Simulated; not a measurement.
**What do other settings change for random rock-salt alloy of CaS and PbS (64 atoms)?**

The cell holds 64 atoms: 12 Pb, 32 S and 20 Ca. Cell: a = 11.565 Å, b = 11.565 Å, c = 11.565 Å, α = 90.0°, β = 90.0°, γ = 90.0°. It derives from CaS (rock-salt) and PbS, repeated 2×2×2. Rock-salt CaS, 2 x 2 x 2 conventional cells, 12 of 32 Ca sites given to Pb at random (x = 0.375), lattice by Vegard's rule (a = 5.782 Å); not relaxed, displaced by a Gaussian of 0.02 Å.

Geometry: as in the input.

Reference run: Kohn-Sham DFT, PBE, PAW (set soft_2), plane waves, cutoff 420 eV, Γ point, gaussian smearing of 0.025 eV.

| Quantity | Value |
| --- | --- |
| r.m.s. force component | 0.2823 eV/Å |
| pressure | 2.346 GPa |
| gap (highest filled to lowest empty level) | 1.823 eV |
| SCF cycles | 8 |
| time | 17 s on 4 threads of Arm Neoverse V2, shared host |

Q: Estimate how much each variant changes the results, and its time and memory.
- accuracy high
- dispersion D3(BJ)+ATM
- k-mesh 2×2×2
- cutoff 500 eV

Differences are against the plane-wave reference (Kohn-Sham DFT, PBE, PAW (set soft_2), plane waves), whose r.m.s. force component is 0.282 eV/Å. Energies are set beside the reference only for runs with its functional, potentials and electron count. The program adds a Pulay correction for the finite basis to its stress, so pressure follows the cutoff otherwise than in a code without one. Times are for 4 threads of Arm Neoverse V2, shared host. The reference's time includes ELF and grids, which some other runs skip.

```
                  run  Δ force, r.m.s. (meV/Å)  share of r.m.s. force (%)  Δ energy (meV/atom)  Δ pressure (GPa)  Δ gap (eV)  cycles     time  host memory (GiB)
            reference                        -                          -                    -                 -           -       8     17 s                1.8
        accuracy high                    0.019                     0.0066                    0                 0           0      10     18 s                1.9
dispersion D3(BJ)+ATM                     1.28                      0.455                    -             -2.07           0       8     15 s                1.8
         k-mesh 2×2×2                     39.4                       14.0                -14.1            -0.181     -0.0168       7  2.6 min                6.1
        cutoff 500 eV                    0.067                     0.0236               -0.258                 0      1.0e-4       8     22 s                2.3
```

The change to dispersion D3(BJ)+ATM moves the forces by 1.3 meV/Å r.m.s. (0.46 %). Among numerical settings the force difference runs from 0.019 meV/Å (accuracy high) to 39 meV/Å (k-mesh 2×2×2). The tighter setting k-mesh 2×2×2 moves forces by 14 %, so the reference isn't converged in that respect. 

[Logs are printed without paths, hosts, clocks, repeated set-up lines and the standing remarks that a program may print on its own settings, such as how far it seeks lower states.]

[Hosts, paths, dates, database ids (printed as entryN), source tags and the programs' standing remarks are cut or masked in the printed files.]
